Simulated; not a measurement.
Computed results, one entry a study.

```json
{"subject": "How Co(0001) screens a field", "lattice_ang": [[2.51, 0.0, 0.0], [1.255, 2.1737, 0.0], [0.0, 0.0, 28.178]], "atoms": [["Co", 0.6667, 0.6667, 0.3194], ["Co", 0.0, 0.0, 0.3916], ["Co", 0.6667, 0.6667, 0.4639], ["Co", 0.0, 0.0, 0.5361], ["Co", 0.6667, 0.6667, 0.6084], ["Co", 0.0, 0.0, 0.6806]], "method": "plane-wave DFT, LDA, built-in PAW (and 1 further level or step)", "program": "unnamed code", "settings_of_one_run": "cutoff 420 eV, 24×24×1 k-mesh, Fermi-Dirac occupations, smearing width 0.1 eV, collinear spin, metal Co, face 0001, 6 layers, starting moments 1.7 1.7 1.7 1.7 1.7 1.7 μB", "cost": "10 runs, 15 min in all on 4 threads of Arm Neoverse V1, shared host (the runs of this entry)", "notes": "The run is spin-polarised, with a total moment of 9.86 μB a cell (absolute 10.56). The program’s warnings: xc potential rough in thin density. The atoms are held at bulk positions with the tabulated experimental lattice constant.", "results": {"work_function": "5.33 eV", "image_plane_upper_face": "1.68 Å", "induced_electrons_on_the_upper_face_over_eps_0e": "-0.999", "equivalent_conductor_thickness_p_eps_0ae": "13.5 Å", "inner_field_over_outer_field": "-1.0e-3"}}
```

[Logs are printed without paths, hosts, clocks, repeated set-up lines and the standing remarks that a program may print on its own settings, such as how far it seeks lower states.]

[Hosts, paths, dates, database ids (printed as entryN), source tags and the programs' standing remarks are cut or masked in the printed files.]

[Maps of the electrostatic potential energy from the program leave out the sawtooth potential of an applied field or a dipole correction, so their vacuum need not be flat; planar profiles and work functions include it.]
